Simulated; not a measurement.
**Puckered GeSe bilayer (AB) in a perpendicular field**

Wanted: the out-of-plane response of the puckered GeSe bilayer (AB). A positive field points along +c.

Method: plane-wave DFT, PBE-D3(BJ), built-in PAW.

Most raw output is cut from this account.

### Step 1. Set-up

The cell holds 8 atoms: 4 Ge and 4 Se. Cell: a = 4.260 Å, b = 3.980 Å, c = 47.392 Å, α = 90.0°, β = 90.0°, γ = 90.0°. Regions: layer 1: puckered GeSe, 4 atoms (2 Ge and 2 Se); layer 2: puckered GeSe, 4 atoms (2 Ge and 2 Se). Vacuum lies along c.

### Step 2. Relaxation

The starting cell is a guess, so the in-plane lattice and the atoms are relaxed first, with the slab cut off from its images along the normal.

The input, input.yaml:

```yaml
crystal:
  lattice:
    - [4.26, 0.0, 0.0]
    - [0.0, 3.98, 0.0]
    - [0.0, 0.0, 47.3920000006]
  atoms:
    - { symbol: Ge, position: [0.06, 0.0, 0.4135719109] }
    - { symbol: Se, position: [0.44, 0.5, 0.4156819716] }
    - { symbol: Se, position: [0.94, 0.0, 0.4662390277] }
    - { symbol: Ge, position: [0.56, 0.5, 0.4683490885] }
    - { symbol: Ge, position: [0.06, 0.5, 0.5316509115] }
    - { symbol: Se, position: [0.44, 0.0, 0.5337609723] }
    - { symbol: Se, position: [0.94, 0.5, 0.5843180284] }
    - { symbol: Ge, position: [0.56, 0.0, 0.5864280891] }
  periodic: [true, true, false]
kpoints:
  mp_grid: { grid: [8, 8, 1] }
hamiltonian:
  xc: pbe
  dispersion: d3bj
scf:
  occupations: { method: fermi_dirac, width: 0.05 }
  convergence: { dr2_threshold: 1.0e-09 }
relax:
  f_tol: 0.004
  max_steps: 90
  cell: {}
output:
  write_potential: true
  write_density: true
  volumetric_format: npy
```

On the command line:

```
$ dft run input.yaml --threads 4 --pin off --max-ram 8192MiB --backend cpu --events-out ev --progress --plain --runs-dir out
```

The job ended after 6.7 min (4 threads of Arm Neoverse V1, shared host; peak memory 2 GiB).

Step by step:

| step | energy less that of the first step (eV) | largest force component (eV/Å) | volume (Å³) |
| --- | --- | --- | --- |
| 1 | 0.0000 | 0.5011 | 803.52 |
| 2 | -0.0244 | 0.3594 | 793.24 |
| 3 | -0.1100 | 0.1094 | 797.12 |
| 4 | -0.1129 | 0.0965 | 798.62 |
| 5 | -0.1208 | 0.0367 | 803.40 |
| 6 | -0.1215 | 0.0138 | 804.62 |
| 7 | -0.1216 | 0.0114 | 802.93 |
| 8 | -0.1217 | 0.0009 | 803.74 |
| 9* | -0.1217 | 0.0009 | 803.74 |

Relaxation steps marked * repeat the geometry before them on a plane-wave basis chosen anew for their cell, so energy and pressure can jump there.

The run keeps the 4 symmetry operations that it works with, so distortions that break them were not tested.

| cell as run | before | after | change |
| --- | --- | --- | --- |
| a (Å) | 4.260 | 4.316 | +1.3 % |
| b (Å) | 3.980 | 3.930 | -1.3 % |

The atoms that moved most (Å, along periodic axes as changes of fractional coordinates times the final cell, across vacuum about the mean position):

| atom | dx | dy | dz | length |
| --- | --- | --- | --- | --- |
| Se3 | 0.059 | 0.000 | 0.068 | 0.090 |
| Se6 | 0.059 | 0.000 | -0.068 | 0.090 |
| Ge1 | -0.061 | 0.000 | 0.060 | 0.086 |
| Ge8 | -0.061 | 0.000 | -0.060 | 0.086 |
| Se2 | 0.054 | 0.000 | -0.023 | 0.058 |
| Se7 | 0.054 | 0.000 | 0.023 | 0.058 |
| Ge5 | -0.052 | 0.000 | -0.008 | 0.052 |
| Ge4 | -0.052 | 0.000 | 0.008 | 0.052 |

The lattice constant a goes from 4.260 to 4.316 Å.

### Step 3. Single point, field 0, start network

A sawtooth potential applies the field, turning back in the middle of the vacuum. With the dipole correction the typed value is the field outside the slab. The induced dipole is small, so the SCF threshold is tight.

The cell differs from the one that the last finished run ended in (c 47.392 → 26.071 Å).

The input, input.yaml:

```yaml
crystal:
  lattice:
    - [4.3158741467, 0.0, 0.0]
    - [0.0, 3.9295510464, 0.0]
    - [0.0, 0.0, 26.071278662]
  atoms:
    - { symbol: Ge, position: [0.0459451738, 0.0, 0.3452074644] }
    - { symbol: Se, position: [0.4524343159, 0.5, 0.3458589317] }
    - { symbol: Se, position: [0.9536181761, 0.0, 0.4412433424] }
    - { symbol: Ge, position: [0.5480023341, 0.5, 0.4427654303] }
    - { symbol: Ge, position: [0.0480023341, 0.5, 0.5572345697] }
    - { symbol: Se, position: [0.4536181761, 0.0, 0.5587566576] }
    - { symbol: Se, position: [0.9524343159, 0.5, 0.6541410683] }
    - { symbol: Ge, position: [0.5459451738, 0.0, 0.6547925356] }
kpoints:
  mp_grid: { grid: [10, 12, 1] }
  band_path:
    path:
      - [0, 0, 0]
      - [0.5, 0, 0]
      - [0.5, 0.5, 0]
      - [0, 0, 0]
      - [0, 0.5, 0]
      - [0.5, 0.5, 0]
    npoints: 16
hamiltonian:
  xc: pbe
  dispersion: d3bj
scf:
  occupations: { method: fermi_dirac, width: 0.02585 }
  convergence: { dr2_threshold: 1.0e-10 }
efield:
  axis: 3
  dipole_correction: true
  ramp_position: 0.97
  ramp_width: 0.06
  amplitude: 0
output:
  dos: { projected: true, e_range: [-6, 5] }
  write_potential: true
  write_density: true
  volumetric_format: npy
  elf: true
```

Elapsed: 98 s, on 4 threads; peak memory 2.2 GiB.

This step gave:

```
gap on the k-mesh                  : 1.178 eV
dipole along the normal            : -4.70e-7 e·Å
gap along the path                 : 1.151 eV
smallest direct gap along the path : 1.151 eV
ionisation energy, upper face      : 4.613 eV
electron affinity, upper face      : 3.462 eV
gap, the smaller of path and mesh  : 1.151 eV
```

Running mean over a fixed 2.8 Å (it still follows the layers) of the planar mean; the ramp of the sawtooth is left out. The electron's electrostatic potential energy less the Fermi level by z:

| z (Å) | electron's electrostatic potential energy less the Fermi level (eV) |
| --- | --- |
| 4 | 4.04 |
| 5 | 4.03 |
| 6 | 3.98 |
| 7 | 2.95 |
| 8 | -1.17 |
| 9 | -3.22 |
| 10 | -4.29 |
| 11 | -3.85 |
| 12 | -3.01 |
| 13 | -1.99 |
| 14 | -2.93 |
| 15 | -3.75 |
| 16 | -4.33 |
| 17 | -3.28 |
| 18 | -1.45 |
| 19 | 2.73 |
| 20 | 3.97 |
| 21 | 4.03 |
| 22 | 4.04 |
| 23 | 4.04 |

The density of states has structure finer than the step of the table below, so its rows give means over 0.2 eV, whole bins alone (the curve runs from -6 to 2.57 eV). Peaks (eV: height): -4.26: 8.24, -3.85: 9.37, -2.61: 10.9, -2.22: 7.82, -1.75: 7.33, -1.26: 12.9, 0.84: 8.63.

The density of states by energy, zero at the Fermi level of the run, which the smearing sets inside the gap; means over each step:

| energy (eV) | density of states (states/eV a cell) |
| --- | --- |
| -5.8 | 0 |
| -5.6 | 0.488 |
| -5.4 | 2.36 |
| -5.2 | 3.05 |
| -5.0 | 4.01 |
| -4.8 | 3.19 |
| -4.6 | 3.29 |
| -4.4 | 5.14 |
| -4.2 | 6.05 |
| -4.0 | 5.72 |
| -3.8 | 7.13 |
| -3.6 | 5.46 |
| -3.4 | 5.19 |
| -3.2 | 5.70 |
| -3.0 | 6.47 |
| -2.8 | 4.72 |
| -2.6 | 8.47 |
| -2.4 | 5.97 |
| -2.2 | 5.03 |
| -2.0 | 4.02 |
| -1.8 | 5.32 |
| -1.6 | 6.19 |
| -1.4 | 6.00 |
| -1.2 | 7.61 |
| -1.0 | 2.44 |
| -0.8 | 1.39 |
| -0.6 | 0.159 |
| -0.4 | 0 |
| -0.2 | 0 |
| 0.0 | 0 |
| 0.2 | 0 |
| 0.4 | 0 |
| 0.6 | 0.749 |
| 0.8 | 5.40 |
| 1.0 | 4.71 |
| 1.2 | 4.61 |
| 1.4 | 4.16 |
| 1.6 | 4.51 |
| 1.8 | 5.52 |
| 2.0 | 6.21 |
| 2.2 | 6.77 |
| 2.4 | 6.76 |

Projected DOS per atom over height of the atomic layer and energy from the Fermi level. Layers: GeSe GeSe GeSe GeSe from below.

Ten even steps from '0' (0.00 states/eV) to '9' (0.84 states/eV), each cell a mean:
```
9889
8888
7557
6666
5665
0000
0000
0000
1111
8778
9999
6666
8778
9999
9889
8778
9999
7997
4554
5665
2332
0000
```
Columns: height of the atomic layer (Å) from 9.01 to 17.1 (not evenly spaced); rows upwards: energy from the Fermi level (eV) from -5.96 to 2.5.

Electronic bands along the path, in eV, zero at the Fermi level of the run, which the smearing sets inside the gap:

| point | band 57 | band 58 | band 59 | band 60 | band 61 | band 62 | band 63 | band 64 |
| --- | --- | --- | --- | --- | --- | --- | --- | --- |
| Γ | -2.38 | -2.19 | -1.17 | -1.08 | 0.66 | 1.97 | 2.16 | 2.21 |
| halfway | -1.82 | -1.57 | -1.20 | -1.15 | 0.93 | 1.21 | 1.68 | 2.17 |
| X | -1.19 | -1.19 | -0.89 | -0.89 | 0.86 | 0.86 | 1.24 | 1.24 |
| halfway | -2.19 | -2.19 | -1.71 | -1.71 | 1.90 | 1.90 | 2.87 | 2.87 |
| S | -2.28 | -2.28 | -2.27 | -2.27 | 2.41 | 2.41 | 2.57 | 2.57 |
| halfway | -1.94 | -1.93 | -1.22 | -0.99 | 0.85 | 1.14 | 1.72 | 1.86 |
| Γ | -2.38 | -2.19 | -1.17 | -1.08 | 0.66 | 1.97 | 2.16 | 2.21 |
| halfway | -1.77 | -1.68 | -1.30 | -1.25 | 0.81 | 1.27 | 1.48 | 2.03 |
| Y | -1.67 | -1.54 | -1.53 | -1.47 | 0.80 | 0.85 | 0.93 | 0.94 |
| halfway | -2.38 | -2.13 | -2.08 | -1.81 | 1.64 | 1.90 | 2.34 | 2.39 |
| S | -2.28 | -2.28 | -2.27 | -2.27 | 2.41 | 2.41 | 2.57 | 2.57 |

Electrostatic potential energy in the ca plane at fractional y = 0.000, with atoms of Ge and Se within 0.2 Å of it. With pseudopotentials it is smooth inside the atoms' cores, unlike the true potential.

Ten even steps from '0' (-26 eV) to '9' (5 eV), each cell a mean:
```
99999999999999999997300037525642799999999999
99999999999999999998743578723424899999999998
99999999999999999999988899864357999998899875
99999999999999999999999999998889999853468740
99999999999999999999999999999999998524326620
99999999999999999999999999999999997346624620
99999999999999999999998999999999998335525762
99999999999999999999876789999999998622247887
99999999999999999998510158887679999876789999
99999999999999999986100027742236999999999999
99999999999999999986100016625543899999999999
```
Columns run along c (16.0 Å, from fractional 0.04 to 0.65 of the cell; values clipped at the 3rd and 97th percentile), rows up along a (4.3 Å). Atoms in or near the plane, at fractional coordinates: Ge at (0.35, 0.05), Se at (0.44, 0.95), Se at (0.56, 0.45).

ELF in the ca plane at fractional y = 0.000, with atoms of Ge and Se within 0.2 Å of it. It is the smooth field of the valence electrons, not physical close to the nuclei.

Ten even steps from '0' (0.00) to '9' (0.84), each cell a mean:
```
00000000000000014899632346883269940000000001
00000000000000002589865545787689720012211112
00000000000000000135665322578887401477753223
00000000000000000000111001256653115899987432
00000000000000000000000000012210028997798631
00000000000000000000000000000000048972389742
00000000000000000000112110000000038973488644
00000000000000000012333221134542015888887434
00000000000000000245543333578997302578874111
00000000000000002687510135899999710134431000
00000000000000014898500136985479940001100000
```
Columns run along c (16.0 Å, from fractional 0.04 to 0.65 of the cell), rows up along a (4.3 Å). Atoms in or near the plane, at fractional coordinates: Ge at (0.35, 0.05), Se at (0.44, 0.95), Se at (0.56, 0.45).

Valence density in the ca plane at fractional y = 0.000, with atoms of Ge and Se within 0.2 Å of it. It is the smooth field of the valence electrons, not physical close to the nuclei.

Ten steps, logarithmic in the rise over the least value, from '0' (0 e/Å³) to '9' (40 e/Å³), each cell a mean:
```
00000000000000000001245411248973100000000000
00000000000000000000111111125642100000000000
00000000000000000000000000012211000000000001
00000000000000000000000000000100000112211113
00000000000000000000000000000000000246531126
00000000000000000000000000000000001269842125
00000000000000000000000000000000001258741112
00000000000000000000001000000000000123321000
00000000000000000000123210011110000011110000
00000000000000000001268621123321000000000000
00000000000000000001379721137862100000000000
```
Columns run along c (16.0 Å, from fractional 0.04 to 0.65 of the cell), rows up along a (4.3 Å). Atoms in or near the plane, at fractional coordinates: Ge at (0.35, 0.05), Se at (0.44, 0.95), Se at (0.56, 0.45).

The gap is 1.15 eV, with the valence edge 4.61 eV and the conduction edge 3.46 eV under the upper vacuum level.

### Step 4. Atoms held, field 0.05 V/Å

Edit input.yaml of step 3 so:

```diff
@@ -36,5 +36,4 @@
   ramp_width: 0.06
-  amplitude: 0
+  amplitude: 0.05
 output:
-  dos: { projected: true, e_range: [-6, 5] }
   write_potential: true
@@ -42,2 +41 @@
   volumetric_format: npy
-  elf: true
```

Wall time 1.7 min (4 threads); peak memory 1.8 GiB.

The dipole is 0.0477 e·Å, and the gap 1.149 eV.

### Step 5. Atoms held, field -0.05 V/Å

Edit input.yaml of step 4 so:

```diff
@@ -36,3 +36,3 @@
   ramp_width: 0.06
-  amplitude: 0.05
+  amplitude: -0.05
 output:
```

It took 1.7 min on 4 threads; peak memory 1.8 GiB; 6.8 min of CPU time.

The dipole is -0.0477 e·Å, and the gap 1.149 eV.

### Step 6. Single point, field 0.1 V/Å

Edit input.yaml of step 5 so:

```diff
@@ -34,5 +34,5 @@
   dipole_correction: true
-  ramp_position: 0.97
-  ramp_width: 0.06
-  amplitude: -0.05
+  ramp_position: 0.9578
+  ramp_width: 0.0844
+  amplitude: 0.1
 output:
```

Wall time 1.8 min (4 threads); peak memory 1.8 GiB.

The dipole is 0.0954 e·Å, and the gap 1.141 eV.

### Step 7. Atoms held, field -0.1 V/Å

Edit input.yaml of step 6 so:

```diff
@@ -36,3 +36,3 @@
   ramp_width: 0.0844
-  amplitude: 0.1
+  amplitude: -0.1
 output:
```

The job ended after 1.8 min (4 threads; peak memory 1.8 GiB).

The dipole is -0.0954 e·Å, and the gap 1.141 eV.

### Step 8. Single point, field 0.2 V/Å

Edit input.yaml of step 7 so:

```diff
@@ -36,3 +36,3 @@
   ramp_width: 0.0844
-  amplitude: -0.1
+  amplitude: 0.2
 output:
```

The job ended after 1.8 min (4 threads; peak memory 1.8 GiB).

The dipole is 0.191 e·Å, and the gap 1.111 eV.

### Step 9. Single point, field -0.2 V/Å

Edit input.yaml of step 8 so:

```diff
@@ -36,3 +36,3 @@
   ramp_width: 0.0844
-  amplitude: 0.2
+  amplitude: -0.2
 output:
```

It took 1.8 min on 4 threads; peak memory 1.8 GiB.

The dipole is -0.191 e·Å, and the gap 1.111 eV.

### Step 10. Single point, field 0.3 V/Å

Edit input.yaml of step 9 so:

```diff
@@ -34,5 +34,5 @@
   dipole_correction: true
-  ramp_position: 0.9578
-  ramp_width: 0.0844
-  amplitude: -0.2
+  ramp_position: 0.9551
+  ramp_width: 0.0899
+  amplitude: 0.3
 output:
```

The job ended after 1.8 min (4 threads; peak memory 1.8 GiB; 7.2 min of CPU time).

The dipole is 0.286 e·Å, and the gap 1.072 eV.

### Step 11. Atoms held, field -0.3 V/Å

Edit input.yaml of step 10 so:

```diff
@@ -36,3 +36,3 @@
   ramp_width: 0.0899
-  amplitude: 0.3
+  amplitude: -0.3
 output:
```

It took 1.8 min on 4 threads; peak memory 1.8 GiB.

The dipole is -0.286 e·Å, and the gap 1.072 eV.

### Step 12. Single point, field 0.4 V/Å

Edit input.yaml of step 11 so:

```diff
@@ -34,5 +34,5 @@
   dipole_correction: true
-  ramp_position: 0.9551
-  ramp_width: 0.0899
-  amplitude: -0.3
+  ramp_position: 0.9195
+  ramp_width: 0.1611
+  amplitude: 0.4
 output:
```

The job ended after 1.9 min (4 threads; peak memory 1.8 GiB).

The dipole is 0.382 e·Å, and the gap 1.030 eV.

### Step 13. Single point, field -0.4 V/Å

Edit input.yaml of step 12 so:

```diff
@@ -36,3 +36,3 @@
   ramp_width: 0.1611
-  amplitude: 0.4
+  amplitude: -0.4
 output:
```

Elapsed: 1.9 min, on 4 threads; peak memory 1.8 GiB; 7.6 min of CPU time.

The dipole is -0.382 e·Å, and the gap 1.030 eV.

### Step 14. Response, atoms held

This step: plane-wave DFT, PBE-D3(BJ), built-in PAW; response to a field along the normal, atoms held.

The dipoles give the slope, and the difference of two potentials shows where the field is screened.

Numbers from this step:

```yaml
equivalent_conductor_thickness_p_eps_0ae: 10.18 Å
distance_between_the_outer_atoms: 8.071 Å
```

Table of dipole of the cell by applied field:

| applied field (V/Å) | dipole of the cell (e·Å) |
| --- | --- |
| -0.400 | -0.382 |
| -0.300 | -0.286 |
| -0.200 | -0.191 |
| -0.100 | -0.0954 |
| -0.050 | -0.0477 |
| 0.000 | -4.7e-7 |
| 0.050 | 0.0477 |
| 0.100 | 0.0954 |
| 0.200 | 0.191 |
| 0.300 | 0.286 |
| 0.400 | 0.382 |

Local field over the applied field, running mean. From the potentials at -0.05 and 0.05 V/Å; running mean over 2.8 Å. Local field over applied field against z:

| z (Å) | local field over applied field |
| --- | --- |
| 5 | 0.993 |
| 6 | 0.946 |
| 7 | 0.730 |
| 8 | 0.396 |
| 9 | 0.119 |
| 10 | 0.0392 |
| 11 | 0.0380 |
| 12 | 0.115 |
| 13 | 0.128 |
| 14 | 0.119 |
| 15 | 0.0407 |
| 16 | 0.0395 |
| 17 | 0.105 |
| 18 | 0.374 |
| 19 | 0.707 |
| 20 | 0.939 |
| 21 | 0.992 |
| 22 | 0.999 |

Electrons, planar mean, per unit field. Table of induced electron density by z:

z (Å), induced electron density (e/Å³ per V/Å) and a bar from the least value:
```
      4.5    0.00001 ###############
      5.0    0.00002 ###############
      5.5    0.00007 ###############
      6.0    0.00021 ################
      6.5    0.00057 #################
      7.0    0.00145 ####################
      7.5    0.00308 ##########################
      8.0    0.00415 ##############################
      8.5    0.00141 ####################
      9.0   -0.00057 #############
      9.5    0.00016 ###############
     10.0    0.00036 ################
     10.5   -0.00041 #############
     11.0   -0.00004 ###############
     11.5    0.00059 #################
     12.0   -0.00086 ############
     12.5   -0.00203 #######
     13.0   -0.00017 ##############
     13.5    0.00189 ######################
     14.0    0.00120 ###################
     14.5   -0.00052 #############
     15.0   -0.00015 ##############
     15.5    0.00048 #################
     16.0   -0.00024 ##############
     16.5   -0.00034 ##############
     17.0    0.00058 #################
     17.5   -0.00087 ############
     18.0   -0.00403 
     18.5   -0.00333 ###
     19.0   -0.00164 #########
     19.5   -0.00066 ############
     20.0   -0.00024 ##############
     20.5   -0.00009 ##############
     21.0   -0.00003 ###############
     21.5   -0.00001 ###############
     22.0    0.00000 ###############
```

The smaller of the gaps on the path and on the k-mesh, counted as 0 under 0.03 eV. Table of gap by applied field:

| applied field (V/Å) | gap (eV) |
| --- | --- |
| -0.400 | 1.03 |
| -0.300 | 1.07 |
| -0.200 | 1.11 |
| -0.100 | 1.14 |
| -0.050 | 1.15 |
| 0.000 | 1.15 |
| 0.050 | 1.15 |
| 0.100 | 1.14 |
| 0.200 | 1.11 |
| 0.300 | 1.07 |
| 0.400 | 1.03 |

By hand: between -0.05 and 0.05 V/Å the dipole changes by 0.09543 e·Å, a slope of 0.9543 e·Å²/V. A perfect conductor of thickness t has p = ε₀AEt, so t = 180.95 × 0.9543 / 16.959 = 10.18 Å (e/ε₀ = 180.95 V·Å, A in Å²).

The induced dipole is that of a conductor 10.18 Å thick.

### Step 15. Summary of results

```yaml
gap_without_field: 1.15 eV
ionisation_energy_upper_face: 4.61 eV
electron_affinity_upper_face: 3.46 eV
equivalent_conductor_thickness_atoms_held: 10.2 Å
```

In words: The induced dipole equals that of a perfect conductor 10.18 Å thick, while the outer atoms lie 8.07 Å apart; an out-of-plane ε follows only once a thickness t is chosen, by 1 − 1/ε = 10.18 Å / t. The gap goes from 1.15 eV to 1.03 eV at -0.4 V/Å. With the field reversed the gap is 1.03 eV at 0.4 V/Å. Semilocal functionals give gaps that are too small, and excitons are not included. Spin-orbit coupling is left out.

[Logs are printed without paths, hosts, clocks, repeated set-up lines and the standing remarks that a program may print on its own settings, such as how far it seeks lower states.]

[Hosts, paths, dates, database ids (printed as entryN), source tags and the programs' standing remarks are cut or masked in the printed files.]

[Maps of the electrostatic potential energy from the program leave out the sawtooth potential of an applied field or a dipole correction, so their vacuum need not be flat; planar profiles and work functions include it.]
